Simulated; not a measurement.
# C on Cu(110): change of the work function

Wanted: Δφ(θ) for C/Cu(110), starting from the hollow site.

Main program and level: unnamed code; plane-wave DFT, PBE, built-in PAW.

### Step 1. Set-up

The cell holds 4 atoms: 4 Cu. Cell: a = 3.610 Å, b = 2.553 Å, c = 21.829 Å, α = 90.0°, β = 90.0°, γ = 90.0°. Vacuum lies along c.

### Step 2. The clean slab

The bare slab comes first, as the zero from which every change is counted. The two lowest layers are held at bulk places and the upper ones relax. The dipole correction removes the false field that a one-sided slab makes across the periodic vacuum, so each face gets a flat vacuum level of its own.

input.yaml reads:

```yaml
crystal:
  lattice:
    - [3.61, 0.0, 0.0]
    - [0.0, 2.5526554801, 0.0]
    - [0.0, 0.0, 21.8289832201]
  atoms:
    - { symbol: Cu, position: [0.5, 0.5, 0.412295887] }
    - { symbol: Cu, position: [0.0, 0.0, 0.4707652957] }
    - { symbol: Cu, position: [0.5, 0.5, 0.5292347043] }
    - { symbol: Cu, position: [0.0, 0.0, 0.587704113] }
kpoints:
  mp_grid: { grid: [12, 12, 1] }
hamiltonian:
  xc: pbe
scf:
  occupations: { method: fermi_dirac, width: 0.1 }
  convergence: { dr2_threshold: 1.0e-08 }
efield:
  axis: 3
  dipole_correction: true
  ramp_position: 0.97
  ramp_width: 0.06
relax:
  f_tol: 0.02
  max_steps: 60
  constraints: [{ sites: [0, 1] }]
output:
  write_potential: true
  write_density: true
  volumetric_format: npy
```

The run is started by

```bash
> dft run input.yaml --threads 8 --pin off --max-ram 16384MiB --backend cpu --events-out ev --progress --plain --runs-dir out
```

Numbers of over 12 decimals in the logs are rounded to 6 here.

The program printed:

```text
Engine: dft, x86_64-unknown-linux-gnu
Pseudopotentials: kind: paw
Pseudopotential: Cu, paw, valence charge 19, recommended cutoff 420 eV (normal), Cu.paw
Functional definition: PBE
  parameter kappa = 0.804
  parameter beta = 0.066725
  exchange = pbe_x(kappa = kappa, mu = beta*pi^2/3)
  correlation = pbe_c(beta = beta)
Crystal: 4 atoms, lattice volume = 201.156 Å³
Basis set: ecut = 420 eV, 3941 PW (Γ), exchange–correlation on 50×36×300 points (8 copies of the dense FFT grid, shifted against one another)
Bands: 46, of which v1, the nominal top of the filled ones, is band 38 counted from 1 (37 counted from 0)
Symmetry: 4 space group operations
k-points: 49 of 144
Non-local potential: Cu, projectors of the file, l = 0: 3, l = 1: 2, l = 2: 3, l = 3: 1
PAW form: soft (Blöchl's): semilocal exchange-correlation on the pseudo side does not see the compensation charge
PAW one-centre angular grid: Cu, 590 points (default); XC on 64 Gauss nodes
Initial density: superposition of atomic densities (neutral atoms: chi_scale 0, normalization atom), corrected by the library's trained network
Initial wavefunctions: pseudopotential atomic-orbital guess
Functional: x = pbe(κ = 0.804, μ = 0.219515), c = pbe(β = 0.066725)
SCF iter   1: F=—  HF=-26498.839620 eV  |F-HF|=—  |Δ(HF+E_count)|=         —  Δρ=1.83e-3  dr2=3.89e-2  ethr=1.77e-3  p=0.000 e·Å  D=1.65e-13 V/Å  ΔV_dip=-0.00 eV  dr2_dipole=1.81e-9  V_vac-E_F(+/−)=4.30/4.30 eV  ⟨swp⟩=8.6  Hψ=10023  notcnv=0  defer=21
efield: sawtooth ramp at fractional position 0.9700 (set: `efield.ramp_position`, or a place that a band, a saddle search or an elastic batch's reference lends), width 0.0600; the density the first Hamiltonian is built on has a dipole p = 0.000 e·Å; the dipole correction subtracts the counter field D = 1.65e-13 V/Å, which shifts the + side's vacuum level by -0.00 eV against the − side's; the planar-averaged density in the ramp window peaks in size at 2.8e-6 e/Å³
preconditioner: auto → LDOS  [metal: Δε(μ)=0.026 eV  Ē_g=7.341 eV  σ=0.100 eV  W_gap=0.07  n_scr=38 (ndim 8)  ℏωp=17.4 eV  f_vac=0.693  D(μ)=1.55/eV (n_scr^D=8)  β→1.0]
SCF iter   2: F=—  HF=-26498.849872 eV  |F-HF|=—  |Δ(HF+E_count)|=   1.03e-2  Δρ=4.30e-3  dr2=2.76e-2  ethr=5.11e-5  p=0.000 e·Å  D=3.40e-5 V/Å  ΔV_dip=-0.00 eV  dr2_dipole=5.64e-8  V_vac-E_F(+/−)=4.39/4.39 eV  ⟨swp⟩=2.1  Hψ=4075  notcnv=0  defer=70
SCF iter   3: F=—  HF=-26498.844252 eV  |F-HF|=—  |Δ(HF+E_count)|=   5.62e-3  Δρ=8.28e-4  dr2=2.23e-3  ethr=3.63e-5  p=0.000 e·Å  D=1.32e-5 V/Å  ΔV_dip=-0.00 eV  dr2_dipole=4.17e-9  V_vac-E_F(+/−)=4.39/4.39 eV  ⟨swp⟩=2.1  Hψ=2910  notcnv=0  defer=70
SCF iter   4: F=—  HF=-26498.844461 eV  |F-HF|=—  |Δ(HF+E_count)|=   2.09e-4  Δρ=7.03e-4  dr2=8.80e-4  ethr=2.94e-6  p=0.000 e·Å  D=1.59e-5 V/Å  ΔV_dip=-0.00 eV  dr2_dipole=8.07e-10  V_vac-E_F(+/−)=4.38/4.38 eV  ⟨swp⟩=2.0  Hψ=3327  notcnv=0  defer=70
SCF iter   5: F=—  HF=-26498.844441 eV  |F-HF|=—  |Δ(HF+E_count)|=   1.94e-5  Δρ=3.29e-4  dr2=1.36e-4  ethr=1.16e-6  p=0.000 e·Å  D=8.77e-6 V/Å  ΔV_dip=-0.00 eV  dr2_dipole=4.03e-9  V_vac-E_F(+/−)=4.40/4.40 eV  ⟨swp⟩=2.0  Hψ=3374  notcnv=0  defer=70
SCF iter   6: F=—  HF=-26498.844435 eV  |F-HF|=—  |Δ(HF+E_count)|=   5.80e-6  Δρ=1.60e-4  dr2=3.83e-5  ethr=1.79e-7  p=0.000 e·Å  D=8.06e-6 V/Å  ΔV_dip=-0.00 eV  dr2_dipole=3.91e-10  V_vac-E_F(+/−)=4.40/4.40 eV  ⟨swp⟩=2.0  Hψ=3190  notcnv=0  defer=70
SCF iter   7: F=—  HF=-26498.844452 eV  |F-HF|=—  |Δ(HF+E_count)|=   1.66e-5  Δρ=3.90e-5  dr2=3.52e-6  ethr=5.04e-8  p=0.000 e·Å  D=5.04e-6 V/Å  ΔV_dip=-0.00 eV  dr2_dipole=8.02e-10  V_vac-E_F(+/−)=4.40/4.40 eV  ⟨swp⟩=2.0  Hψ=3148  notcnv=0  defer=70
SCF iter   8: F=—  HF=-26498.844410 eV  |F-HF|=—  |Δ(HF+E_count)|=   4.25e-5  Δρ=2.98e-5  dr2=1.11e-6  ethr=4.63e-9  p=0.000 e·Å  D=4.47e-6 V/Å  ΔV_dip=-0.00 eV  dr2_dipole=1.51e-9  V_vac-E_F(+/−)=4.41/4.41 eV  ⟨swp⟩=2.1  Hψ=3322  notcnv=0  defer=70
SCF iter   9: F=—  HF=-26498.844409 eV  |F-HF|=—  |Δ(HF+E_count)|=   5.06e-7  Δρ=6.35e-6  dr2=4.65e-8  ethr=1.46e-9  p=0.000 e·Å  D=4.82e-8 V/Å  ΔV_dip=-0.00 eV  dr2_dipole=3.90e-10  V_vac-E_F(+/−)=4.41/4.41 eV  ⟨swp⟩=2.0  Hψ=3183  notcnv=0  defer=70
SCF iter  10: F=—  HF=-26498.844410 eV  |F-HF|=—  |Δ(HF+E_count)|=   6.09e-7  Δρ=7.32e-6  dr2=7.28e-8  ethr=1.32e-11  p=0.000 e·Å  D=1.52e-6 V/Å  ΔV_dip=-0.00 eV  dr2_dipole=1.44e-10  V_vac-E_F(+/−)=4.41/4.41 eV  ⟨swp⟩=9.8  Hψ=15591  notcnv=0
SCF iter  11: F=—  HF=-26498.844410 eV  |F-HF|=—  |Δ(HF+E_count)|=   3.22e-8  Δρ=4.38e-6  dr2=2.57e-8  ethr=6.12e-11  p=-0.000 e·Å  D=-3.90e-7 V/Å  ΔV_dip=0.00 eV  dr2_dipole=9.38e-11  V_vac-E_F(+/−)=4.41/4.41 eV  ⟨swp⟩=2.0  Hψ=3419  notcnv=0  defer=61
SCF iter  12: F=-26498.844410 eV  HF=-26498.844410 eV  |F-HF|=4.70e-9  |Δ(HF+E_count)|=   3.59e-8  Δρ=7.67e-7  dr2=8.87e-10  ethr=1.32e-11  p=0.000 e·Å  D=9.63e-8 V/Å  ΔV_dip=-0.00 eV  dr2_dipole=1.46e-12  V_vac-E_F(+/−)=4.41/4.41 eV  ⟨swp⟩=8.8  Hψ=13778  notcnv=0
SCF 1 converged in 12 iterations: F = -26498.844410 eV  dr2 = 8.87e-10
  greatest PAW one-centre occupation: 1.000 electrons in one spin orbital (limit 2), on the Cu atom at site 0 (counted from 0), in its partial waves of l = 0
relax step   1: F+E_penalty+E_count = -26498.84440968 eV  Δ(F+E_penalty+E_count) = +0.000e0 eV  max|allowed force component| = 4.337e-1 eV/Å  Δτ_max = 0.0000 Å  (12 SCF iters, accepted)
Initial density: handed on by an earlier stage of this run
Initial wavefunctions: those handed on with the density
iter 1 solved again at ethr=2.74e-6 eV; its pass at ethr=3.10e-3 eV (dr2=2.08e-3 eV) is discarded
SCF iter   1: F=—  HF=-26498.856502 eV  |F-HF|=—  |Δ(HF+E_count)|=         —  Δρ=1.47e-3  dr2=2.03e-3  ethr=2.74e-6  p=0.000 e·Å  D=2.87e-7 V/Å  ΔV_dip=-0.00 eV  dr2_dipole=7.89e-6  V_vac-E_F(+/−)=4.41/4.41 eV  ⟨swp⟩=2.4  Hψ=7328  notcnv=0  defer=69
efield: sawtooth ramp at fractional position 0.9700 (set: `efield.ramp_position`, or a place that a band, a saddle search or an elastic batch's reference lends), width 0.0600; the density the first Hamiltonian is built on has a dipole p = 0.000 e·Å; the dipole correction subtracts the counter field D = 2.87e-7 V/Å, which shifts the + side's vacuum level by -0.00 eV against the − side's; the planar-averaged density in the ramp window peaks in size at 3.4e-6 e/Å³
preconditioner: auto → LDOS  [metal: Δε(μ)=0.060 eV  Ē_g=7.457 eV  σ=0.100 eV  W_gap=0.15  n_scr=38 (ndim 8)  ℏωp=17.4 eV  f_vac=0.692  D(μ)=1.63/eV (n_scr^D=8)  β→1.0]
[...]
SCF iter   6: F=—  HF=-26498.855709 eV  |F-HF|=—  |Δ(HF+E_count)|=   6.73e-7  Δρ=1.18e-5  dr2=4.45e-7  ethr=1.14e-8  p=-0.000 e·Å  D=-4.32e-5 V/Å  ΔV_dip=0.00 eV  dr2_dipole=9.53e-8  V_vac-E_F(+/−)=4.42/4.41 eV  ⟨swp⟩=2.0  Hψ=3175  notcnv=0  defer=69
SCF iter   7: F=—  HF=-26498.855710 eV  |F-HF|=—  |Δ(HF+E_count)|=   8.11e-7  Δρ=1.42e-5  dr2=2.36e-7  ethr=5.86e-10  p=-0.000 e·Å  D=-2.57e-5 V/Å  ΔV_dip=0.00 eV  dr2_dipole=4.44e-10  V_vac-E_F(+/−)=4.41/4.41 eV  ⟨swp⟩=3.6  Hψ=4527  notcnv=0  defer=69
SCF iter   8: F=—  HF=-26498.855710 eV  |F-HF|=—  |Δ(HF+E_count)|=   6.53e-8  Δρ=3.89e-6  dr2=2.55e-8  ethr=3.11e-10  p=-0.000 e·Å  D=-1.95e-5 V/Å  ΔV_dip=0.00 eV  dr2_dipole=2.54e-11  V_vac-E_F(+/−)=4.41/4.41 eV  ⟨swp⟩=2.0  Hψ=3159  notcnv=0  defer=69
SCF iter   9: F=-26498.855710 eV  HF=-26498.855710 eV  |F-HF|=7.00e-9  |Δ(HF+E_count)|=   5.22e-8  Δρ=1.91e-6  dr2=7.74e-9  ethr=1.32e-11  p=-0.000 e·Å  D=-1.52e-5 V/Å  ΔV_dip=0.00 eV  dr2_dipole=1.49e-10  V_vac-E_F(+/−)=4.41/4.41 eV  ⟨swp⟩=9.0  Hψ=14732  notcnv=0
SCF 2 converged in 9 iterations: F = -26498.855710 eV  dr2 = 7.74e-9
relax step   2: F+E_penalty+E_count = -26498.85571010 eV  Δ(F+E_penalty+E_count) = -1.130e-2 eV  max|allowed force component| = 3.031e-1 eV/Å  Δτ_max = 0.0205 Å  (9 SCF iters, accepted)
SCF iter   1: F=—  HF=-26498.870325 eV  |F-HF|=—  |Δ(HF+E_count)|=         —  Δρ=3.28e-3  dr2=1.04e-2  ethr=1.38e-4  p=-0.000 e·Å  D=-1.53e-5 V/Å  ΔV_dip=0.00 eV  dr2_dipole=6.45e-5  V_vac-E_F(+/−)=4.42/4.42 eV  ⟨swp⟩=4.6  Hψ=5913  notcnv=0  defer=69
efield: sawtooth ramp at fractional position 0.9700 (set: `efield.ramp_position`, or a place that a band, a saddle search or an elastic batch's reference lends), width 0.0600; the density the first Hamiltonian is built on has a dipole p = -0.000 e·Å; the dipole correction subtracts the counter field D = -1.53e-5 V/Å, which shifts the + side's vacuum level by +0.00 eV against the − side's; the planar-averaged density in the ramp window peaks in size at 5.0e-6 e/Å³
preconditioner: auto → LDOS  [metal: Δε(μ)=0.062 eV  Ē_g=7.466 eV  σ=0.100 eV  W_gap=0.15  n_scr=38 (ndim 8)  ℏωp=17.4 eV  f_vac=0.693  D(μ)=1.60/eV (n_scr^D=8)  β→1.0]
SCF iter   2: F=—  HF=-26498.867858 eV  |F-HF|=—  |Δ(HF+E_count)|=   2.47e-3  Δρ=2.53e-3  dr2=9.92e-3  ethr=1.36e-5  p=-0.001 e·Å  D=-6.25e-4 V/Å  ΔV_dip=0.01 eV  dr2_dipole=2.97e-4  V_vac-E_F(+/−)=4.46/4.44 eV  ⟨swp⟩=2.0  Hψ=4766  notcnv=0  defer=67
SCF iter   3: F=—  HF=-26498.868109 eV  |F-HF|=—  |Δ(HF+E_count)|=   2.50e-4  Δρ=2.95e-3  dr2=1.06e-2  ethr=1.31e-5  p=0.001 e·Å  D=4.83e-4 V/Å  ΔV_dip=-0.01 eV  dr2_dipole=3.94e-5  V_vac-E_F(+/−)=4.42/4.43 eV  ⟨swp⟩=2.0  Hψ=4201  notcnv=0  defer=67
SCF iter   4: F=—  HF=-26498.866900 eV  |F-HF|=—  |Δ(HF+E_count)|=   1.21e-3  Δρ=1.88e-3  dr2=4.37e-3  ethr=1.31e-5  p=0.000 e·Å  D=2.41e-4 V/Å  ΔV_dip=-0.01 eV  dr2_dipole=1.68e-5  V_vac-E_F(+/−)=4.42/4.43 eV  ⟨swp⟩=1.0  Hψ=2189  notcnv=0  defer=67
SCF iter   5: F=—  HF=-26498.866141 eV  |F-HF|=—  |Δ(HF+E_count)|=   7.59e-4  Δρ=4.79e-4  dr2=2.67e-4  ethr=5.75e-6  p=-0.000 e·Å  D=-1.94e-4 V/Å  ΔV_dip=0.00 eV  dr2_dipole=4.24e-7  V_vac-E_F(+/−)=4.43/4.43 eV  ⟨swp⟩=2.0  Hψ=3232  notcnv=0  defer=67
SCF iter   6: F=—  HF=-26498.866080 eV  |F-HF|=—  |Δ(HF+E_count)|=   6.05e-5  Δρ=6.53e-5  dr2=7.23e-6  ethr=3.51e-7  p=-0.000 e·Å  D=-2.68e-4 V/Å  ΔV_dip=0.01 eV  dr2_dipole=2.93e-7  V_vac-E_F(+/−)=4.43/4.43 eV  ⟨swp⟩=2.0  Hψ=3246  notcnv=0  defer=67
SCF iter   7: F=—  HF=-26498.866019 eV  |F-HF|=—  |Δ(HF+E_count)|=   6.10e-5  Δρ=3.49e-5  dr2=2.80e-6  ethr=9.52e-9  p=-0.000 e·Å  D=-3.00e-4 V/Å  ΔV_dip=0.01 eV  dr2_dipole=3.05e-7  V_vac-E_F(+/−)=4.43/4.43 eV  ⟨swp⟩=2.0  Hψ=3994  notcnv=0  defer=67
SCF iter   8: F=—  HF=-26498.866020 eV  |F-HF|=—  |Δ(HF+E_count)|=   3.36e-7  Δρ=3.28e-5  dr2=1.56e-6  ethr=3.69e-9  p=-0.000 e·Å  D=-3.00e-4 V/Å  ΔV_dip=0.01 eV  dr2_dipole=7.27e-8  V_vac-E_F(+/−)=4.43/4.43 eV  ⟨swp⟩=2.0  Hψ=3106  notcnv=0  defer=67
SCF iter   9: F=—  HF=-26498.866020 eV  |F-HF|=—  |Δ(HF+E_count)|=   3.68e-8  Δρ=5.54e-6  dr2=1.37e-7  ethr=2.06e-9  p=-0.000 e·Å  D=-3.03e-4 V/Å  ΔV_dip=0.01 eV  dr2_dipole=2.28e-8  V_vac-E_F(+/−)=4.43/4.43 eV  ⟨swp⟩=2.0  Hψ=3039  notcnv=0  defer=67
SCF iter  10: F=-26498.866020 eV  HF=-26498.866020 eV  |F-HF|=6.28e-8  |Δ(HF+E_count)|=   1.36e-7  Δρ=1.69e-6  dr2=5.92e-9  ethr=1.32e-11  p=-0.000 e·Å  D=-3.04e-4 V/Å  ΔV_dip=0.01 eV  dr2_dipole=2.58e-10  V_vac-E_F(+/−)=4.43/4.43 eV  ⟨swp⟩=7.8  Hψ=15795  notcnv=0
SCF 3 converged in 10 iterations: F = -26498.866020 eV  dr2 = 5.92e-9
relax step   3: F+E_penalty+E_count = -26498.86601991 eV  Δ(F+E_penalty+E_count) = -1.031e-2 eV  max|allowed force component| = 6.178e-3 eV/Å  Δτ_max = 0.0556 Å  (10 SCF iters, accepted)
NSCF: frozen V_eff on 49 k-points
the search or the solves at the SCF's close seem to have found levels that the self-consistency loop had missed (the run counts 1). By its estimate they hold under 1e-12 electrons; where the run keeps them, the occupations were computed again with them
WARN: The input density's exchange-correlation potential varies sharply where the density is thin. Do not read a vacuum level from v_tot or v_xc, or from such a field of the output density. On a cell that repeats whose density bears no net charge and no dipole along the vacuum's axis use v_es (v_loc + v_h of the components); under efield.dipole_correction with no amplitude use v_es + v_field, which holds any external [...]
SCF converged after 10 iterations
Free energy (F): -26498.866020 eV
Harris-Foulkes:  -26498.866020 eV  (|F-HF|=6.28e-8)
Internal energy: -26498.813342 eV  (E = F + TS)
E sigma→0 (E₀):  -26498.839681 eV
Entropy (-TS):   -0.052678 eV (-13.170 meV/atom)
Fermi energy:    0.599702 eV
Dipole field:    D = -0.000325 V/Å  (p = -0.000362 e·Å, saw-weighted, corrected)
Work function:   Φ+ = 4.4340 eV   Φ− = 4.4269 eV
Levels:          The Fermi level and band energies are counted from a zero that moves with the ramp; work functions are not
--- Per-component energies (eV) ---
  E_band       = -2645.086874
  E_kinetic    = 1197.356168
  E_local      = -139158.538188  (includes V_loc(G=0)·N_el)
  E_nonlocal   = 1570.109890
  E_hartree    = 68014.072570
  E_xc         = -353.452586
  E_vxc        = -455.672865  (∫ρ·V_xc dr)
  E_paw        = -6661.783575  (= ΣΔE_a)
  E_vpaw       = -1826.478685  (= ΣTr[D̂ρ^β])
  E_aug_tail   = 0.001113  (compensation charges beyond the density's cutoff)
  E_efield     = 0.000000  (sawtooth field / dipole correction)
  E_vefield    = 0.000260  (∫n·V_field dr)
  E_ewald      = 48893.421266
  E_smearing   = -0.052678  (= −TS)
  E_closure    = 0.000000  (closes the sum)
  Σ components = -26498.866020   (vs F -26498.866020, Δ=0.00e0)
--- Forces (eV/Å), atoms counted from 1 ---
  atom   1  Cu     0.00000000     0.00000000     0.39489463
  atom   2  Cu     0.00000000     0.00000000    -0.39547061
  atom   3  Cu     0.00000000     0.00000000     0.00617844
  atom   4  Cu     0.00000000     0.00000000    -0.00556463
  max |Σ_I F_I| component: 3.78e-5 eV/Å
--- Band table (eV; the first three rows and the last of 49) ---
  k-point 0: bands = [... 34 lower, -1.1118, -0.9747, -0.9585, -0.7847, -0.0266, 2.7061, 3.7012, 4.5938, ... 4 higher]
  k-point 1: bands = [... 34 lower, -1.0342, -1.0075, -0.8924, -0.8681, 0.1231, 2.8767, 4.0118, 4.7516, ... 4 higher]
  k-point 2: bands = [... 34 lower, -1.0976, -1.0026, -0.9500, -0.8175, 0.5503, 3.3665, 4.8493, 5.2218, ... 4 higher]
  k-point 48: bands = [... 34 lower, -0.8274, -0.7855, 1.2466, 1.2826, 4.3491, 4.4451, 4.8089, 4.8495, ... 4 higher]
--- Relaxed structure (3 steps of the walk, 3 accepted, 0 SCFs on fresh bases) ---
  F+E_penalty+E_count = -26498.86601991 eV   max|allowed force component| = 6.178e-3 eV/Å
  atoms:
    - { symbol: Cu, position: [0.5, 0.5, 0.412296] }
    - { symbol: Cu, position: [0.0, 0.0, 0.4707652957] }
    - { symbol: Cu, position: [0.5, 0.5, 0.532718] }
    - { symbol: Cu, position: [0.0, 0.0, 0.586149] }
```

It took 8.6 s on 8 threads of Intel Xeon 6975P-C (Granite Rapids), shared host; peak memory 0.89 GiB.

Relaxation path:

```csv
step,energy less that of the first step (eV),largest force component (eV/Å)
1,0.0000,0.4337
2,-0.0113,0.3031
3,-0.0216,0.0062
```

The run keeps the 4 symmetry operations that it works with, so distortions that break them were not tested.

The atoms that moved most (Å):

```csv
atom,dx,dy,dz,length
Cu3,0.000,0.000,0.076,0.076
Cu4,0.000,0.000,-0.034,0.034
```

This step gave:

* energy at zero smearing: -26498.8397 eV
* work function, upper face: 4.434 eV
* dipole along the normal: -3.62e-4 e·Å

Running mean over 1.276 Å of the planar mean; the ramp of the sawtooth is left out. Electron's electrostatic potential energy less the Fermi level against z:

```csv
z (Å),electron's electrostatic potential energy less the Fermi level (eV)
2.91,4.43
3.35,4.43
3.78,4.43
4.22,4.43
4.66,4.43
5.09,4.42
5.53,4.42
5.97,4.41
6.40,4.37
6.84,4.26
7.28,3.93
7.71,2.84
8.15,-0.361
8.59,-4.66
9.02,-7.63
9.46,-8.48
9.90,-8.65
10.33,-8.48
10.77,-8.18
11.06,-8.21
11.50,-8.77
11.93,-9.61
12.37,-9.54
12.81,-8.07
13.24,-4.48
13.68,-0.0706
14.12,2.99
14.55,3.97
14.99,4.27
15.43,4.38
15.86,4.41
16.30,4.43
16.74,4.43
17.17,4.43
17.61,4.43
18.05,4.43
18.48,4.43
18.92,4.43
```

The relaxation took 3 steps and lowered the energy by 0.022 eV; the largest force on the free atoms ends at 0.0062 eV/Å.

The work function of the upper face is 4.43 eV.

(Continued in part 2 of 4.)

[Logs are printed without paths, hosts, clocks, repeated set-up lines and the standing remarks that a program may print on its own settings, such as how far it seeks lower states.]

[Hosts, paths, dates, database ids (printed as entryN), source tags and the programs' standing remarks are cut or masked in the printed files.]

[Maps of the electrostatic potential energy from the program leave out the sawtooth potential of an applied field or a dipole correction, so their vacuum need not be flat; planar profiles and work functions include it.]
